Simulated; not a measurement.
Entries from a set of simulations; values are calculated unless marked as measured.

**A hypothetical structure for Zn3Mo**

The structure is cubic, space group Pm-3m (No. 221). Conventional cell: a = 3.825 Å, b = 3.825 Å, c = 3.825 Å, α = 90.00°, β = 90.00°, γ = 90.00°. Nearest to Mo lie 12 Zn at 2.70 Å. Nearest to Zn lie 4 Mo at 2.70 Å and 8 Zn at 2.70 Å. Farther neighbours are not listed.

| Quantity | Value |
| --- | --- |
| method | DFT, r2SCAN, plane-wave PAW, files of the set soft_1, scalar-relativistic, no spin, cell and ions relaxed at zero pressure; PAW set soft_1 (and 1 further level or step) |
| program | unnamed code |
| settings of one run | cutoff 500 eV, 7×7×7 k-mesh, Fermi-Dirac occupations, smearing width 0.05 eV, PAW set soft 1 |
| cost | 2 runs, 11 s in all on 4 threads of Arm Neoverse V1, shared host (the runs of this entry) |
| notes | Bands cross the Fermi level, so it is a metal or semimetal at this level. The runs have no spin, and magnetism wasn’t tested. |
| space group, relaxed | Pm-3m |
| conventional cell | a = 3.825, b = 3.825, c = 3.825 Å; α = 90.0°, β = 90.0°, γ = 90.0° |
| volume per atom | 14.00 Å³ (guess 13.86) |

Zn3Mo relaxes to Pm-3m with a = 3.825, b = 3.825 and c = 3.825 Å. The guessed volume was near the relaxed one.

### Zn3Mo, from a guessed structure to a relaxed one

It takes space group P6_3/mmc (No. 194, hexagonal). Conventional cell: a = 5.368 Å, b = 5.368 Å, c = 4.534 Å, α = 90.00°, β = 90.00°, γ = 120.00°. Mo has 12 Zn at 2.68 to 2.74 Å nearest. Nearest to Zn lie 8 Zn at 2.67 to 2.75 Å and 4 Mo at 2.68 to 2.74 Å. Farther neighbours are not listed.

```xyz
8
Lattice="5.3675 0.0000 0.0000 -2.6838 4.6484 0.0000 0.0000 0.0000 4.5340" Properties=species:S:1:pos:R:3 pbc="T T T"
Mo    2.6838    1.5495    1.1335
Mo    0.0000    3.0989    3.4005
Zn    1.3470    0.7777    3.4005
Zn    4.0205    0.7777    3.4005
Zn    2.6838    3.0930    3.4005
Zn    1.3367    3.8707    1.1335
Zn   -1.3367    3.8707    1.1335
Zn    0.0000    1.5554    1.1335
```

- method: DFT, r2SCAN, plane-wave PAW, files of the set soft_1, scalar-relativistic, no spin, cell and ions relaxed at zero pressure; PAW set soft_1 (and 1 further level or step)
- program: unnamed code
- settings of one run: cutoff 500 eV, 6×6×6 k-mesh, Fermi-Dirac occupations, smearing width 0.05 eV, PAW set soft 1
- cost: 2 runs, 65 s in all on 4 threads of Arm Neoverse V1, shared host (the runs of this entry)
- notes: Bands cross the Fermi level, so it is a metal or semimetal at this level. The runs have no spin, and magnetism wasn’t tested.
- space group, relaxed: P6_3/mmc
- conventional cell: a = 5.368, b = 5.368, c = 4.534 Å; α = 90.0°, β = 90.0°, γ = 120.0°
- volume per atom: 14.14 Å³ (guess 14.31)

Zn3Mo relaxes to P6_3/mmc with a = 5.368, b = 5.368 and c = 4.534 Å. The guessed volume was near the relaxed one.

[Logs are printed without paths, hosts, clocks, repeated set-up lines and the standing remarks that a program may print on its own settings, such as how far it seeks lower states.]

[Hosts, paths, dates, database ids (printed as entryN), source tags and the programs' standing remarks are cut or masked in the printed files.]
